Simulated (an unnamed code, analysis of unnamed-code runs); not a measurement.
N3V (0) in C (Fd-3m): an excited state by ΔSCF. The cell holds 249 atoms: 246 C and 3 N. Cell: a = 12.565 Å, b = 12.565 Å, c = 12.565 Å, α = 60.0°, β = 60.0°, γ = 60.0°. It derives from C (space group Fd-3m). Nearest the centre at fractional (0.450, 0.450, 0.450): C174 at 1.63 Å, N125 at 1.67 Å, N134 at 1.68 Å, N126 at 1.68 Å, C124 at 2.49 Å, C116 at 2.49 Å, C173 at 2.49 Å, C133 at 2.49 Å. The calculation used plane-wave PAW DFT, PBEsol; Delta-SCF with one electron moved between two levels, relaxation of all atoms (and 4 further levels or steps) in the unnamed code and analysis of the unnamed code runs 0.2.0, with cutoff 420 eV, 1×1×1 k-mesh, smearing width 0.01 eV, host energy dense -246.668 eV/atom, host miss at planned k 0.0177662 eV/atom, planned k 1x1x1 Gamma-centred, transition between two localised levels, KS gap 2.0349 eV, participation (19.8398, 3.80931), PAW set soft 2, cell from the host's, relaxed in a run of its own in one of its runs. The zero-phonon energy (PBEsol) is 2.24 eV and the vertical absorption is 2.38 eV. The vertical emission is 2.09 eV. The Stokes shift is 0.28 eV and the ΔQ is 0.37 amu½ Å. The Huang–Rhys factor on the line (ground state) is 1.5. The phonon energy of the effective mode is 96 meV and the radiative lifetime is 85 ns. It took 19 runs, 36 min in all on 4 threads of Arm Neoverse V1, shared host (the runs of this entry). N3V at charge 0 has its zero-phonon energy at 2.24 eV under PBEsol, absorbs at 2.38 eV and emits at 2.09 eV. From the lower to the upper state's minimum the largest moves are about 0.04 Å, by C174, 1.7 Å from the defect's centre. The run is spin-polarised, with a total moment of 1.00 μB a cell (absolute 1.05). One k-point samples the zone, so gaps and level spacings can miss the band edges. The program's warnings: band table not solved further, moment headroom below auto and near symmetry operation missed by atoms. The transition's oscillator strength, for one electron, is 0.02. Dipoles at one k-point of a small cell are rough, and the lifetime can be off by several times. Limits: PBEsol makes the gap too small and tends to spread out bound carriers.

[Hosts, paths, dates, database ids (printed as entryN), source tags and the programs' standing remarks are cut or masked in the printed files.]
